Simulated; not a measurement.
### Ga2Se2 bilayer (AA') in a perpendicular field

The cell holds 8 atoms: 4 Se and 4 Ga. Cell: a = 3.770 Å, b = 3.770 Å, c = 30.801 Å, α = 90.0°, β = 90.0°, γ = 120.0°. Regions: layer 1: Ga2Se2, 4 atoms (2 Se and 2 Ga); layer 2: Ga2Se2, 4 atoms (2 Se and 2 Ga). Vacuum lies along c.

```
method                                        : plane-wave DFT, PBE-D3(BJ), built-in PAW (and 3 further levels or steps)
program                                       : unnamed code
settings of one run                           : cutoff 420 eV, 12×12×1 k-mesh, smearing width 0.02585 eV, 2 layers, stack Ga2Se2 bilayer (AA')
cost                                          : 12 runs, 10 min in all on 8 threads of Arm Neoverse V2, shared host (the runs of this entry)
notes                                         : The program’s warnings: xc potential rough in thin density. Semilocal functionals give gaps that are too small, and excitons are not included. The field series itself is without spin-orbit coupling.
gap without field                             : 1.53 eV
ionisation energy, upper face                 : 5.47 eV
electron affinity, upper face                 : 3.94 eV
equivalent conductor thickness, atoms held    : 13.6 Å
equivalent conductor thickness, atoms relaxed : 13.7 Å
```

The induced dipole equals that of a perfect conductor 13.59 Å thick, while the outer atoms lie 12.80 Å apart; an out-of-plane ε follows only once a thickness t is chosen, by 1 − 1/ε = 13.59 Å / t. The gap goes from 1.53 eV to 1.29 eV at 0.5 V/Å.

[Logs are printed without paths, hosts, clocks, repeated set-up lines and the standing remarks that a program may print on its own settings, such as how far it seeks lower states.]

[Hosts, paths, dates, database ids (printed as entryN), source tags and the programs' standing remarks are cut or masked in the printed files.]

[Maps of the electrostatic potential energy from the program leave out the sawtooth potential of an applied field or a dipole correction, so their vacuum need not be flat; planar profiles and work functions include it.]
